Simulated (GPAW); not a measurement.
# Work function of 1T-SnS2 monolayer at several levels, part 2 of 2

Aim: the work function of both faces of 1T-SnS2 monolayer, and its spread over functionals and bases. Where a layer proves gapped, the work function hangs on where the smearing puts the Fermi level, and the band edges take its place.

GPAW 26.7.0; GPAW, PAW setups; layer in a repeated cell with vacuum, relaxation of atoms and in-plane cell (the session's first sound run).

So far, upper work function (eV): step 3 (the slab's potential, PBE, GPAW) 5.99; step 5 (revPBE) 5.89; step 6 (RPBE) 5.89; step 7 (GPAW, PAW setups) 6.21; step 8 (LDA) 6.24.

## Step 9: Real-space grid: mode = "fd"

A real-space grid is a second complete basis, so it checks the plane-wave result.

The input, run.py:

```python
import json
import numpy as np
from ase import Atoms
from gpaw import GPAW

slab = Atoms(
    ['S', 'Sn', 'S'],
    positions=[
        [1.84803, 1.06696, 8.00000],
        [0.00000, 0.00000, 9.47746],
        [0.00000, 2.13393, 10.95492]],
    cell=[[3.69607, 0.0, 0.0], [-1.84803, 3.20088, 0.0], [0.0, 0.0, 18.9549]],
    pbc=[True, True, False])

slab.calc = GPAW(mode='fd', h=0.18, xc='PBE', kpts={'size': (9, 9, 1), 'gamma': True},
                 occupations={'name': 'fermi-dirac', 'width': 0.05}, nbands='200%',
                 convergence={'density': 1e-05}, maxiter=200,
                 poissonsolver={'dipolelayer': 'xy'},
                 symmetry={'tolerance': 1e-3}, txt='slab.txt')
result = {}
energy = slab.get_potential_energy()
fermi = slab.calc.get_fermi_level()
v = slab.calc.get_electrostatic_potential().mean((0, 1)) - fermi
n = slab.calc.get_pseudo_density().mean((0, 1))
L = slab.cell[2, 2]
z = np.arange(len(v)) * L / len(v)
low, high = slab.positions[:, 2].min(), slab.positions[:, 2].max()
below, above = np.interp([low - 5.8, high + 5.8], z, v)
slopes = [np.interp(x, z, np.gradient(v, z)) for x in (low - 5.8, high + 5.8)]
eps = np.array([[slab.calc.get_eigenvalues(k, s) for k in range(len(slab.calc.get_ibz_k_points()))]
                for s in range(slab.calc.get_number_of_spins())]) - fermi
top, bottom = eps[eps < 0].max(), eps[eps > 0].min()
dipole = slab.get_dipole_moment()[2]
print(f'energy {energy:.4f} eV, Fermi level {fermi:.4f} eV, dipole {dipole:.5f} e A')
print(f'potential 5.8 A off the faces, from the Fermi level: lower {below:.4f} eV, upper {above:.4f} eV')
print(f'slope of the potential there: lower {slopes[0]:.5f}, upper {slopes[1]:.5f} eV/A')
print(f'nearest levels on the mesh: {top:.4f} and {bottom:.4f} eV')
print('magnetic moment', round(slab.get_magnetic_moment(), 3))
result.update(energy=energy, fermi=fermi, dipole=dipole, below=below, above=above, slopes=slopes, edges=[top, bottom],
              z=z.tolist(), v=v.tolist(), n=n.tolist(), positions=slab.positions.tolist(),
              forces=slab.get_forces(apply_constraint=False).tolist(), moments=slab.get_magnetic_moments().tolist())
json.dump(result, open('result.json', 'w'))
```

Launch:

```console
$ OMP_NUM_THREADS=1 OPENBLAS_NUM_THREADS=1 python run.py
```

The job ended after 56 s (1 thread of Arm Neoverse V2, shared host; peak memory 0.38 GiB).

This step gave:

```
dipole along the normal                    : 3.40e-4 e·Å
levels nearest the Fermi level on the mesh : -0.8414, 0.8123 eV from the Fermi level
upper work function                        : 5.989 eV
lower work function                        : 5.991 eV
upper ionisation energy                    : 6.830 eV
```

The highest filled level lies 0.841 eV under the Fermi level, so the ionisation energy from the upper face is 5.989 + 0.841 = 6.830 eV, against 6.831 eV in the base run.

## Step 10: Atomic orbitals: mode = "lcao"

Atom-centred orbitals end a few angstrom from the surface, which tests how much the density's tail matters.

Changes to run.py since step 9:

```diff
@@ -14,4 +14,4 @@
 
-slab.calc = GPAW(mode='fd', h=0.18, xc='PBE', kpts={'size': (9, 9, 1), 'gamma': True},
-                 occupations={'name': 'fermi-dirac', 'width': 0.05}, nbands='200%',
+slab.calc = GPAW(mode='lcao', basis='dzp', h=0.18, xc='PBE', kpts={'size': (9, 9, 1), 'gamma': True},
+                 occupations={'name': 'fermi-dirac', 'width': 0.05}, nbands='120%',
                  convergence={'density': 1e-05}, maxiter=200,
```

Wall time 14 s (1 thread); peak memory 0.22 GiB.

Numbers from this step:

- levels nearest the Fermi level on the mesh: -0.8550, 0.8282 eV from the Fermi level
- upper work function: 5.873 eV
- lower work function: 5.876 eV
- upper ionisation energy: 6.728 eV

Table of electrostatic potential energy of an electron (without an applied field's), less the Fermi level, planar mean by z:

```tsv
z (Å)	electrostatic potential energy of an electron (without an applied field's), less the Fermi level, planar mean (eV)
0	5.87
1	5.88
2	5.88
3	5.88
4	5.88
5	5.88
6	5.85
7	4.28
8	-13.0
9	-8.87
10	-8.03
11	-12.6
12	4.50
13	5.85
14	5.87
15	5.87
16	5.87
17	5.87
18	5.87
```

The highest filled level lies 0.855 eV under the Fermi level, so the ionisation energy from the upper face is 5.873 + 0.855 = 6.728 eV, against 6.831 eV in the base run.

## Step 11: All levels side by side

Times are for 1 thread of Arm Neoverse V2, shared host. The runs compared:

```tsv
no.	run	upper ionisation energy (eV)	time	memory (GiB)
1	pw	6.831	20 s	0.19
2	vdW DF2	7.201	26 s	0.34
3	revPBE	6.760	21 s	0.19
4	RPBE	6.771	20 s	0.19
5	optPBE vdW	7.054	26 s	0.35
6	LDA	6.992	19 s	0.19
7	fd	6.830	56 s	0.38
8	lcao	6.728	14 s	0.22
```

## Step 12: Side by side

Results and costs are gathered.

This step: comparison of work functions, dipole and cost (GPAW 26.7.0).

Ladder, by row:

```tsv
step	code	work function, upper (eV)	work function, lower (eV)	dipole (e Å)	wall time (s)	peak memory (GiB)	threads
pw	GPAW	5.991	5.994	3.54e-4	19.5	0.19	1
vdW-DF2	GPAW	6.389	6.392	3.54e-4	26.19	0.34	1
revPBE	GPAW	5.889	5.892	3.54e-4	20.52	0.19	1
RPBE	GPAW	5.889	5.892	3.54e-4	19.85	0.19	1
optPBE-vdW	GPAW	6.21	6.213	3.54e-4	25.73	0.35	1
LDA	GPAW	6.243	6.246	3.54e-4	18.85	0.19	1
fd	GPAW	5.989	5.991	3.40e-4	55.57	0.38	1
lcao	GPAW	5.873	5.876	3.40e-4	13.54	0.22	1
```

## Step 13: What came out

- work function, both faces (Fermi level placed in the gap by the smearing): 5.99 eV
- ionisation energy from the upper face (highest filled level on the mesh): 6.83 eV
- electron affinity from the upper face (lowest empty Kohn-Sham level on the mesh): 5.18 eV
- dipole along the normal: 3.5e-4 e Å, near the numerical noise

**Reading.** With plane waves and PBE the ionisation energy from the upper face is 6.83 eV and the Kohn-Sham electron affinity 5.18 eV. The levels nearest the Fermi level on the mesh lie 1.65 eV apart, so the slab is gapped there: the smearing puts the Fermi level inside the gap, and from either face the ionisation energy is the work function plus 0.84 eV. Both are Kohn-Sham levels on the mesh, and semilocal gaps are too small, so the affinity tends to come out too large and the ionisation energy too small. Work functions of a gapped slab move with the place of the Fermi level in the gap; over the runs without a planted fault the highest filled level on the mesh lies 6.73 (lcao) to 7.20 eV (vdW-DF2) under the upper vacuum level. The small printed dipole stands for a step of -5.4 meV from the lower to the upper face, and the probes find -3.0 meV; values this small are near the numerical noise of both. The layer's cell and atoms come from the relaxation; spin-orbit coupling and temperature are left out.

[Logs are printed without paths, hosts, clocks, repeated set-up lines and the standing remarks that a program may print on its own settings, such as how far it seeks lower states.]

[Hosts, paths, dates, database ids (printed as entryN), source tags and the programs' standing remarks are cut or masked in the printed files.]
